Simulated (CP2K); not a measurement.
**NEXAFS of cyanocyclopropane from linear-response TDDFT**

Where do the core excitations of cyanocyclopropane lie (N K edge), and which settings decide that?

Calculated with CP2K 2026.2; linear-response TDDFT with core-valence separation, all-electron GAPW.

## (1) Starting point

Bond lengths: N1–C2 1.160 Å, C2–C3 1.436 Å, C3–C4 1.509 Å, C3–C5 1.509 Å, C4–C5 1.501 Å, C3–H6 1.085 Å, C4–H7 1.085 Å, C4–H8 1.084 Å, C5–H9 1.085 Å, C5–H10 1.084 Å. Angles: N1–C2–C3 180.0°, C2–C3–C4 119.3°, C2–C3–C5 119.3°, C2–C3–H6 114.6°, C4–C3–C5 59.7°, C4–C3–H6 116.6°, C5–C3–H6 116.6°, C3–C4–C5 60.2°, C3–C4–H7 118.9°, C3–C4–H8 117.8°, C5–C4–H7 117.9°, C5–C4–H8 118.0°, H7–C4–H8 113.9°, C3–C5–C4 60.2°.

## (2) Geometry

The start structure is a rough guess, built from the bonding pattern.

run.inp reads:

```
&GLOBAL
  PROJECT mol
  RUN_TYPE GEO_OPT
  PRINT_LEVEL LOW
  PREFERRED_DIAG_LIBRARY SCALAPACK
&END GLOBAL
&MOTION
  &GEO_OPT
    OPTIMIZER BFGS
    MAX_ITER 60
    MAX_FORCE 6.0E-4
    MAX_DR 6.0E-3
    RMS_DR 3.0E-3
  &END GEO_OPT
&END MOTION
&FORCE_EVAL
  &DFT
    BASIS_SET_FILE_NAME BASIS_MOLOPT_UZH
    POTENTIAL_FILE_NAME POTENTIAL_UZH
    CHARGE 0
    &MGRID
      CUTOFF 320
      REL_CUTOFF 40
    &END MGRID
    &SCF
      EPS_SCF 1.0E-6
      MAX_SCF 60
    &END SCF
    &XC
      &XC_FUNCTIONAL PBE
      &END XC_FUNCTIONAL
    &END XC
  &END DFT
  &SUBSYS
    &CELL
      ABC 12 12 12
      PERIODIC XYZ
    &END CELL
    &TOPOLOGY
      &CENTER_COORDINATES
      &END CENTER_COORDINATES
    &END TOPOLOGY
    &COORD
      N     2.796800   -0.389600   -0.103500
      C     1.688600   -0.240300    0.204300
      C     0.316300   -0.055400    0.585200
      C    -0.774700   -0.644400   -0.275300
      C    -0.566600    0.842100   -0.247100
      H     0.141000   -0.051100    1.656200
      H    -0.499000   -1.177800   -1.179000
      H    -1.650700   -1.045600    0.222000
      H    -0.150400    1.312500   -1.131900
      H    -1.301400    1.449600    0.269200
    &END COORD
    &KIND N
      BASIS_SET TZV2P-MOLOPT-PBE-GTH-q5
      POTENTIAL GTH-PBE-q5
    &END KIND
    &KIND C
      BASIS_SET TZV2P-MOLOPT-PBE-GTH-q4
      POTENTIAL GTH-PBE-q4
    &END KIND
    &KIND H
      BASIS_SET TZV2P-MOLOPT-PBE-GTH-q1
      POTENTIAL GTH-PBE-q1
    &END KIND
  &END SUBSYS
&END FORCE_EVAL
```

Launch:

```bash
> OMP_NUM_THREADS=2 cp2k.psmp -i run.inp -o run.out
```

Numbers of over 12 decimals in the logs are rounded to 6 here.

Output:

```text
 [... set-up and first SCF ...]
    15 DIIS/Diag.  0.84E-06    1.1     0.00000061       -35.6157101556 -4.10E-12
  *** SCF run converged in    15 steps ***
  Electronic density on regular grids:        -26.0000000000        0.0000000000
  Core density on regular grids:               25.9999999981       -0.0000000019
  Total charge density on r-space grids:       -0.0000000018
  Total charge density g-space grids:          -0.0000000018
  Overlap energy of the core charge distribution:               8.38227e-06
[...]
Total charge density on r-space grids:       -0.0000000018
  Total charge density g-space grids:          -0.0000000018
  Overlap energy of the core charge distribution:               7.30728e-06
  Self energy of the core charge distribution:                -85.205894
  Core Hamiltonian energy:                                     26.299079
  Hartree energy:                                              34.491656
  Exchange-correlation energy:                                -11.201467
  Total energy:                                               -35.616618
 ENERGY| Total FORCE_EVAL ( QS ) energy [hartree]            -35.616618
```

It took 3.8 min on 2 threads of Arm Neoverse V1, shared host; peak memory 1 GiB.

The optimisation converged. Bond lengths (Å): N1–C2 1.166, C2–C3 1.436, C3–C4 1.525, C3–C5 1.525, C4–C5 1.500, C–H 1.088 to 1.090.

## (3) N K edge, PBEh(45%), aug-cc-pVDZ

One atom of each bonding pattern is excited: N1 (bonded to C).

run.inp reads:

```
&GLOBAL
  PROJECT mol
  RUN_TYPE ENERGY
  PRINT_LEVEL LOW
  PREFERRED_DIAG_LIBRARY SCALAPACK
&END GLOBAL
&FORCE_EVAL
  &DFT
    BASIS_SET_FILE_NAME EMSL_BASIS_SETS
    POTENTIAL_FILE_NAME POTENTIAL
    AUTO_BASIS RI_XAS MEDIUM
    CHARGE 0
    &MGRID
      CUTOFF 300
      REL_CUTOFF 50
      NGRIDS 5
    &END MGRID
    &QS
      METHOD GAPW
    &END QS
    &POISSON
      PERIODIC NONE
      PSOLVER WAVELET
    &END POISSON
    &SCF
      SCF_GUESS ATOMIC
      EPS_SCF 1.0E-07
      MAX_SCF 60
    &END SCF
    &XC
      &XC_FUNCTIONAL
        &HYB_GGA_XC_PBEH
          _BETA 0.45
        &END HYB_GGA_XC_PBEH
      &END XC_FUNCTIONAL
      &HF
        FRACTION 0.45
        &MEMORY
          MAX_MEMORY 4800
        &END MEMORY
      &END HF
    &END XC
    &XAS_TDP
      &DONOR_STATES
        DEFINE_EXCITED BY_INDEX
        ATOM_LIST 1
        STATE_TYPES 1s
        N_SEARCH 5
        LOCALIZE
      &END DONOR_STATES
      TAMM_DANCOFF T
      N_EXCITED 30
      GRID N 150 200
      &KERNEL
        RI_REGION 3
        &XC_FUNCTIONAL
          &HYB_GGA_XC_PBEH
            _BETA 0.45
          &END HYB_GGA_XC_PBEH
        &END XC_FUNCTIONAL
        &EXACT_EXCHANGE
          FRACTION 0.45
        &END EXACT_EXCHANGE
      &END KERNEL
    &END XAS_TDP
    &LOCALIZE
    &END LOCALIZE
  &END DFT
  &SUBSYS
    &CELL
      ABC 13 13 13
      PERIODIC NONE
    &END CELL
    &TOPOLOGY
      &CENTER_COORDINATES
      &END CENTER_COORDINATES
    &END TOPOLOGY
    &COORD
      N     2.800238   -0.358157   -0.079801
      C     1.682407   -0.224179    0.225107
      C     0.303968   -0.057055    0.589625
      C    -0.782090   -0.646895   -0.304581
      C    -0.589270    0.840074   -0.261222
      H     0.119580   -0.063001    1.663712
      H    -0.449968   -1.181236   -1.191917
      H    -1.643229   -1.078520    0.201700
      H    -0.126518    1.322420   -1.119398
      H    -1.315118    1.446550    0.276775
    &END COORD
    &KIND N
      BASIS_SET aug-cc-pVDZ
      POTENTIAL ALL
    &END KIND
    &KIND C
      BASIS_SET aug-cc-pVDZ
      POTENTIAL ALL
    &END KIND
    &KIND H
      BASIS_SET aug-cc-pVDZ
      POTENTIAL ALL
    &END KIND
  &END SUBSYS
&END FORCE_EVAL
```

Output:

```text
[banner, memory and clock lines left out]
 [... set-up lines ...]
 [... banner ...]
 TOTAL NUMBERS AND MAXIMUM NUMBERS
  Total number of            - Atomic kinds:                                   3
                             - Atoms:                                         10
                             - Shell sets:                                    65
                             - Shells:                                        70
                             - Primitive Cartesian functions:                120
                             - Cartesian basis functions:                    170
                             - Spherical basis functions:                    160
  Maximum angular momentum of the orbital basis functions:                     2
 SCF PARAMETERS         Density guess:                                    ATOMIC
                        max_scf:                                              60
                        max_scf_history:                                       0
                        max_diis:                                              4
                        eps_scf:                                        1.00E-07
                        eps_scf_history:                                0.00E+00
                        eps_diis:                                       1.00E-01
                        eps_eigval:                                     1.00E-05
                        level_shift [a.u.]:                             0.000000
                        Mixing method:                           DIRECT_P_MIXING
                        No outer SCF
 Extrapolation method: initial_guess
 Number of electrons:                                                         36
 Number of occupied orbitals:                                                 18
 Number of molecular orbitals:                                                18
 Number of orbital functions:                                                160
 Number of independent orbital functions:                                    160
 SCF WAVEFUNCTION OPTIMIZATION
  Step     Update method      Time    Convergence         Total energy    Change
     1 P_Mix/Diag. 0.40E+00   10.5     1.17448861      -211.2860313167 -2.11E+02
     2 P_Mix/Diag. 0.40E+00    2.7     0.80289074      -210.5528125027  7.33E-01
     3 P_Mix/Diag. 0.40E+00    2.7     0.40554961      -210.2318969015  3.21E-01
     4 P_Mix/Diag. 0.40E+00    2.7     0.23816860      -210.0843640731  1.48E-01
     5 P_Mix/Diag. 0.40E+00    2.7     0.13242215      -210.0125314739  7.18E-02
     6 P_Mix/Diag. 0.40E+00    2.7     0.07520105      -209.9756103165  3.69E-02
     7 DIIS/Diag.  0.43E-02    2.7     0.04782909      -209.9557507958  1.99E-02
     8 DIIS/Diag.  0.89E-03    2.7     0.00085902      -209.9293868485  2.64E-02
     9 DIIS/Diag.  0.39E-03    2.8     0.00034841      -209.9293878385 -9.90E-07
    10 DIIS/Diag.  0.40E-03    2.9     0.00026447      -209.9293879304 -9.20E-08
    11 DIIS/Diag.  0.19E-03    2.7     0.00006251      -209.9293879829 -5.25E-08
    12 DIIS/Diag.  0.55E-04    2.7     0.00003643      -209.9293879928 -9.88E-09
    13 DIIS/Diag.  0.14E-04    2.7     0.00000479      -209.9293879937 -9.10E-10
    14 DIIS/Diag.  0.32E-05    2.7     0.00000227      -209.9293879937 -5.67E-11
    15 DIIS/Diag.  0.19E-05    2.9     0.00000111      -209.9293879938 -1.14E-11
    16 DIIS/Diag.  0.73E-06    3.1     0.00000024      -209.9293879938 -1.59E-12
    17 DIIS/Diag.  0.36E-06    2.7     0.00000032      -209.9293879938 -5.68E-14
    18 DIIS/Diag.  0.53E-06    2.7     0.00000018      -209.9293879938 -3.69E-13
    19 DIIS/Diag.  0.56E-07    2.6     0.00000001      -209.9293879938  1.14E-13
  *** SCF run converged in    19 steps ***
  Electronic density on regular grids:        -26.6633955765        9.3366044235
  Core density on regular grids:               36.0000000000       -0.0000000000
  Hard and soft densities (Lebedev):         -187.8057970642     -178.4691923326
  Total Rho_soft + Rho1_hard - Rho1_soft      -36.0000003081
  Total charge density (r-space):              -0.0000003081
  Total Rho_soft + Rho0_soft (g-space):        -0.0000003608
  Overlap energy of the core charge distribution:               2.71934e-05
  Self energy of the core charge distribution:               -171.302933
  Core Hamiltonian energy:                                    -34.519878
  Hartree energy:                                              67.089778
  Exchange-correlation energy:                                 -6.867380
  Hartree-Fock Exchange energy:                               -13.070027
  GAPW| Exc from hard and soft atomic rho1:                   -10.231496
  GAPW| local Eh = 1 center integrals:                        -41.027478
  Total energy:                                              -209.929388
  !===========================================================================!
  !                              XAS TDP                                      !
  !    Starting TDDFPT driven X-rays absorption spectroscopy calculations     !
  !===========================================================================!
  # Create and initialize the XAS_TDP environment
 LOCALIZE| The spread relative to a set of orbitals is computed
 LOCALIZE| Orbitals to be localized: Those with index between          1 and        5
 LOCALIZE| Spread defined by the Berry phase operator
 LOCALIZE| Optimal unitary transformation generated by Jacobi algorithm
  XAS_TDP| Reference calculation: Restricted Closed-Shell Kohn-Sham
  XAS_TDP| Tamm-Dancoff Approximation (TDA): On
  XAS_TDP| Transition Dipole Representation: VELOCITY
  XAS_TDP| EPS_PGF_XAS: 1.0E-05 (= EPS_PGF_ORB)
  XAS_TDP| EPS_FILTER: 1.0E-10
  XAS_TDP| Radial Grid(s) Info: Kind,  na,  nr
                                   N, 150, 200
  XAS_TDP| RI Region's Radius:  3.00 Ang
  XAS_TDP| XC Kernel Functional(s) used for the kernel:
 [... set-up lines ...]
  XAS_TDP| Exact Exchange Kernel: Yes
  EXACT_EXCHANGE| Scale: 0.450
  EXACT_EXCHANGE| Potential : Coulomb
  EXACT_EXCHANGE| EPS_SCREENING: 1.0E-08
  XAS_TDP| Overlap matrix occupation:  1.00
  # Localizing core orbitals for better identification
    Spread Functional     sum_in -w_i ln(|z_in|^2)    sum_in w_i(1-|z_in|^2)
                          sum_in w_i(1-|z_in|^2)/n
    Initial Spread (Berry) :                 4.5193156139        4.2623410376
                                             0.8524682075
    Localization by iterative Jacobi rotation
    Localization  for spin   1 converged in      2 iterations
    Spread Functional     sum_in -w_i ln(|z_in|^2)    sum_in w_i(1-|z_in|^2)
                          sum_in w_i(1-|z_in|^2)/n
    Total Spread (Berry) :                   0.4646590156        0.4641819107
                                             0.0928363821
  # Diagonalize localized MOs wrt the KS matrix in the subspace of each excited
    atom for better donor state identification.
  # Assign the relevant subset of the    5  lowest energy MOs to excited atoms
                    Associated    Associated        Distance to   MO spread (Ang^2)
  Spin  MO index    atom index     atom kind    MO center (Ang)   -w_i ln(|z_ij|^2)
     1         1             1             N          2.240E-04           1.984E-02
  # Integrating the xc kernel on the atomic grids ...
      Excited atom, natoms in RI_REGION:
                 1                    3
  # Computing the RI 3-center Coulomb integrals ...
  # Computing the RI 3-center Exchange integrals for batch    1(/   1) of 1 atoms of kind: N
  # Start of calculations for donor state of type 1s for atom   1 of kind N
    The following localized MO(s) have been associated with the donor state(s)
    based on the overlap with the components of a minimal STO basis:
                                             Spin   MO index     overlap(sum)
                                                1          1          0.99333
    The next best overlap for spin 1 is 0.00000 for MO with index    1
    Mulliken population analysis retricted to the associated MO(s) yields:
                                                  Spin  MO index     charge
                                                     1         1      0.993
    Calculations done:
    First singlet XAS excitation energy (eV):                395.529363
  !===========================================================================!
  !     End of TDDFPT driven X-rays absorption spectroscopy calculations      !
  !===========================================================================!
 ENERGY| Total FORCE_EVAL ( QS ) energy [hartree]           -209.929388
```

Elapsed: 65 s, on 2 threads; peak memory 1.6 GiB.

160 basis functions. The leading line of an atom is its first one with 35 % of the strongest within 2.5 eV of its lowest line over the strength cut. The first lines with a strength over 0.0015, states within 0.01 eV together:

```csv
atom,energy (eV),states,"strength, one atom"
N1 (bonded to C),395.53,1,0.0550
,395.87,1,0.0521
,400.66,1,0.0042
,401.53,1,0.0054
,402.06,1,0.0024
,402.25,1,0.0023
,403.41,1,0.0028
```

On this uncorrected scale the thresholds (GW2X ionisation energy less its shift, from the run below) lie at N1 400.5 eV; lines above them are discretised continuum.

Broadened with Gaussians of full width 0.5 eV, alike atoms added (oscillator strength per eV; rows of zeros left out):

```csv
E (eV),sum
395.00,0.005
395.25,0.045
395.50,0.124
395.75,0.144
396.00,0.089
396.25,0.020
396.50,0.001
399.00,0.001
399.25,0.001
399.50,0.001
399.75,0.001
400.25,0.001
400.50,0.007
400.75,0.010
401.00,0.006
401.25,0.007
401.50,0.011
401.75,0.008
402.00,0.008
402.25,0.008
402.50,0.004
402.75,0.001
403.00,0.001
403.25,0.004
403.50,0.005
403.75,0.003
404.00,0.004
404.25,0.008
404.50,0.020
404.75,0.023
405.00,0.010
405.25,0.005
```

## (4) GW2X correction, N K edge

Changed: GW2X switched on. The orbitals of the earlier run with this functional and basis are copied in, so most of the SCF is skipped.

run.inp: that of step 3 with these lines changed.

```diff
@@ -25,3 +25,3 @@
     &SCF
-      SCF_GUESS ATOMIC
+      SCF_GUESS RESTART
       EPS_SCF 1.0E-07
@@ -64,2 +64,4 @@
       &END KERNEL
+      &GW2X
+      &END GW2X
     &END XAS_TDP
```

Output:

```text
 [... SCF ...]
 Total energy:                                              -209.929388
 [...]
  # Start of calculations for donor state of type 1s for atom   1 of kind N
    The following localized MO(s) have been associated with the donor state(s)
    based on the overlap with the components of a minimal STO basis:
                                             Spin   MO index     overlap(sum)
                                                1          1          0.99333
    The next best overlap for spin 1 is 0.00000 for MO with index    1
    Mulliken population analysis retricted to the associated MO(s) yields:
                                                  Spin  MO index     charge
                                                     1         1      0.993
    - GW2X correction for donor MO with spin  1 and MO index    1:
                             iteration                convergence (eV)
                                     1                       13.556858
                                     2                        3.742218
                                     3                        0.100094
                                     4                        0.000059
      Final GW2X shift for this donor MO (eV):   5.415632
    Calculations done:
    First singlet XAS excitation energy (eV):                400.944994
    Ionization potentials for XPS (GW2X):                    405.932043
  !===========================================================================!
  !     End of TDDFPT driven X-rays absorption spectroscopy calculations      !
  !===========================================================================!
 ENERGY| Total FORCE_EVAL ( QS ) energy [hartree]           -208.804989
```

Wall time 18 s (2 threads); peak memory 1.6 GiB.

The closing ENERGY line (-208.805 Ha) differs from the SCF total energy (-209.929 Ha); it is printed after the GW2X step and isn't used here.

Against PBEh(45%) in aug-cc-pVDZ, the leading line moves by +5.41 eV, to 400.94 eV.

```csv
atom,GW2X shift (eV),core ionisation energy (eV),leading line (eV),term value (eV)
N1,5.42,405.93,400.94,4.99
```

## (5) Another functional, N K edge

Changed: functional from PBEh(45%) to PBEh(60%).

run.inp: that of step 3 with these lines changed.

```diff
@@ -32,3 +32,3 @@
         &HYB_GGA_XC_PBEH
-          _BETA 0.45
+          _BETA 0.60
         &END HYB_GGA_XC_PBEH
@@ -36,3 +36,3 @@
       &HF
-        FRACTION 0.45
+        FRACTION 0.6
         &MEMORY
@@ -57,3 +57,3 @@
           &HYB_GGA_XC_PBEH
-            _BETA 0.45
+            _BETA 0.60
           &END HYB_GGA_XC_PBEH
@@ -61,3 +61,3 @@
         &EXACT_EXCHANGE
-          FRACTION 0.45
+          FRACTION 0.6
         &END EXACT_EXCHANGE
```

Output:

```text
 [... SCF ...]
 Total energy:                                              -209.945497
 [...]
  # Start of calculations for donor state of type 1s for atom   1 of kind N
    The following localized MO(s) have been associated with the donor state(s)
    based on the overlap with the components of a minimal STO basis:
                                             Spin   MO index     overlap(sum)
                                                1          1          0.99441
    The next best overlap for spin 1 is 0.00000 for MO with index    1
    Mulliken population analysis retricted to the associated MO(s) yields:
                                                  Spin  MO index     charge
                                                     1         1      0.994
    Calculations done:
    First singlet XAS excitation energy (eV):                400.197819
  !===========================================================================!
  !     End of TDDFPT driven X-rays absorption spectroscopy calculations      !
  !===========================================================================!
 ENERGY| Total FORCE_EVAL ( QS ) energy [hartree]           -209.945497
```

The job ended after 63 s (2 threads; peak memory 1.6 GiB).

Against PBEh(45%) in aug-cc-pVDZ, the leading line moves by +4.67 eV, to 400.20 eV; the strength of N1's goes from 0.0550 to 0.0622. The next line of N1 over the strength cut lies 0.41 eV higher, against 0.34.

[end of part 1 of 2]

[Banner, clock and machine lines of the logs are left out without a mark of their own.]

[Logs are printed without paths, hosts, clocks, repeated set-up lines and the standing remarks that a program may print on its own settings, such as how far it seeks lower states.]

[Hosts, paths, dates, database ids (printed as entryN), source tags and the programs' standing remarks are cut or masked in the printed files.]
